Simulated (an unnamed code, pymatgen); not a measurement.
# NiSn5: diffraction from a script

Aim: the powder lines of NiSn5, from the structure by a short script. The structure is made up (other elements in a known structure type) and was relaxed with DFT (PBEsol) in that symmetry; it need not be stable.

Library: pymatgen 2026.9.24; kinematic powder X-ray diffraction, neutral independent atoms without anomalous dispersion, Lorentz-polarisation factor of an unpolarised beam without monochromator. For the neutron runs: kinematic powder neutron diffraction, constant wavelength, bound coherent scattering lengths of natural elements, Lorentz factor 1/(sin² θ cos θ), nuclear scattering alone.

## Run 1: Ag Kα (mean) X-rays, λ = 0.560885 Å

Contents of run.py:

```python
from pymatgen.analysis.diffraction.xrd import ATOMIC_SCATTERING_PARAMS, XRDCalculator
from pymatgen.core import Lattice, Structure

# the library's third Sn coefficient (2.118) makes f(Sn) 14 % too large; refitted to Waasmaier-Kirfel values
ATOMIC_SCATTERING_PARAMS["Sn"][2][0] = 2.78
s = Structure.from_spacegroup(
    "R32", Lattice.hexagonal(5.49786, 15.90315),
    ["Sn", "Sn", "Ni"],
    [[0, 0, 0.83592],
     [0.34685, 0.34685, 0],
     [2/3, 1/3, 0.83333]], tol=1e-3)
print(s.composition.formula, "|", len(s), "sites | density %.3f g/cm^3" % s.density)
calc = XRDCalculator(wavelength="AgKa", debye_waller_factors={"Sn": 0.97, "Ni": 1.03})
pat = calc.get_pattern(s, two_theta_range=(0, 20))
print("two_theta,d_spacing,intensity,reflections")
for tt, d, i, hkls in zip(pat.x, pat.d_hkls, pat.y, pat.hkls):
    if i < 1:
        continue
    print(f"{tt:.3f},{d:.4f},{i:.2f}," + " ".join("(" + " ".join(map(str, h["hkl"])) + ")x%d" % h["multiplicity"] for h in hkls))
```

```console
$ python run.py
```

```text
Ni3 Sn15 | 18 sites | density 7.805 g/cm^3
two_theta,d_spacing,intensity,reflections
6.065,5.3011,1.00,(0 0 0 3)x2
7.050,4.5612,1.16,(1 0 -1 1)x12
7.873,4.0850,2.33,(1 0 -1 2)x12
10.545,3.0517,1.96,(1 0 -1 4)x12
11.711,2.7489,23.50,(2 -1 -1 0)x6
12.147,2.6505,28.02,(0 0 0 6)x2
13.198,2.4403,100.00,(2 -1 -1 3)x12
13.682,2.3544,1.22,(2 0 -2 1)x12
16.904,1.9080,16.30,(2 -1 -1 6)x12
```

Run time: 1.4 s on 4 threads of Arm Neoverse V1, on a shared host, peak memory 0.18 GiB.

9 lines are printed; the strongest is 113 at 13.20° (d = 2.440 Å).

## Run 2: neutrons of λ = 1.5402 Å

File POSCAR:

```
sample
1.0
    5.4978554800     0.0000000000     0.0000000000
   -2.7489277400     4.7612825100     0.0000000000
    0.0000000000     0.0000000000    15.9031488700
Sn Ni
15 3
Direct
0.00000000 0.00000000 0.83592000
0.34685000 0.34685000 0.00000000
0.00000000 0.65315000 0.00000000
0.33333333 0.66666667 0.83074000
0.65315000 0.00000000 0.00000000
0.66666667 0.33333333 0.16926000
0.01351000 0.68018000 0.33333333
0.66666667 0.98649000 0.33333333
0.00000000 0.00000000 0.16408000
0.31982000 0.33333333 0.33333333
0.33333333 0.66666667 0.50259000
0.68018000 0.01351000 0.66666667
0.33333333 0.31982000 0.66666667
0.66666667 0.33333333 0.49741000
0.98649000 0.66666667 0.66666667
0.66666667 0.33333333 0.83333333
0.33333333 0.66666667 0.16666667
0.00000000 0.00000000 0.50000000
```

File run.py:

```python
from pymatgen.analysis.diffraction.neutron import NDCalculator
from pymatgen.core import Structure

s = Structure.from_file("POSCAR")
print(s.composition.formula, "|", len(s), "sites | density %.3f g/cm^3" % s.density)
calc = NDCalculator(wavelength=1.5402)
pat = calc.get_pattern(s, two_theta_range=(10, 55))
print("2theta      d       I   hkl x multiplicity")
for tt, d, i, hkls in zip(pat.x, pat.d_hkls, pat.y, pat.hkls):
    if i >= 0.5:
        print("%7.3f %7.4f %7.2f  " % (tt, d, i) + " ".join("(" + " ".join(map(str, h["hkl"])) + ")x%d" % h["multiplicity"] for h in hkls))
```

```console
$ python run.py
```

```text
Ni3 Sn15 | 18 sites | density 7.805 g/cm^3
2theta      d       I   hkl x multiplicity
 16.706  5.3010    0.97  (0 0 0 3)x2
 19.440  4.5612    3.01  (1 0 -1 1)x12
 21.733  4.0850    1.32  (1 0 -1 2)x12
 32.538  2.7489   21.49  (2 -1 -1 0)x6
 33.781  2.6505   26.02  (0 0 0 6)x2
 33.857  2.6448    1.56  (1 0 -1 5)x12
 36.791  2.4403  100.00  (2 -1 -1 3)x12
 39.470  2.2806    1.38  (2 0 -2 2)x12
 44.301  2.0425    0.79  (2 0 -2 4)x12
 47.608  1.9080   21.65  (2 -1 -1 6)x12
 51.019  1.7882    0.80  (3 -1 -2 1)x24
 52.049  1.7552    1.18  (3 -1 -2 2)x24
```

It took 1.6 s on 4 threads of Arm Neoverse V1, on a shared host, peak memory 0.18 GiB.

12 lines are printed; the strongest is 113 at 36.79° (d = 2.440 Å).

**Reading.** The cell of run 1 is trigonal, R32. All indices obey -h+k+l=3n, so the lattice is rhombohedrally centred (R). The space group sets no further condition on zones or rows. Absences alone leave R3, R-3, R32, R3m and R-3m; intensities must choose among them. pymatgen writes hexagonal indices with four numbers and prints one member of each family of equal d, which need not be the member that the centring allows; its multiplicities count absent members too.

[Logs are printed without paths, hosts, clocks, repeated set-up lines and the standing remarks that a program may print on its own settings, such as how far it seeks lower states.]

[A formula made up here can match a known compound.]
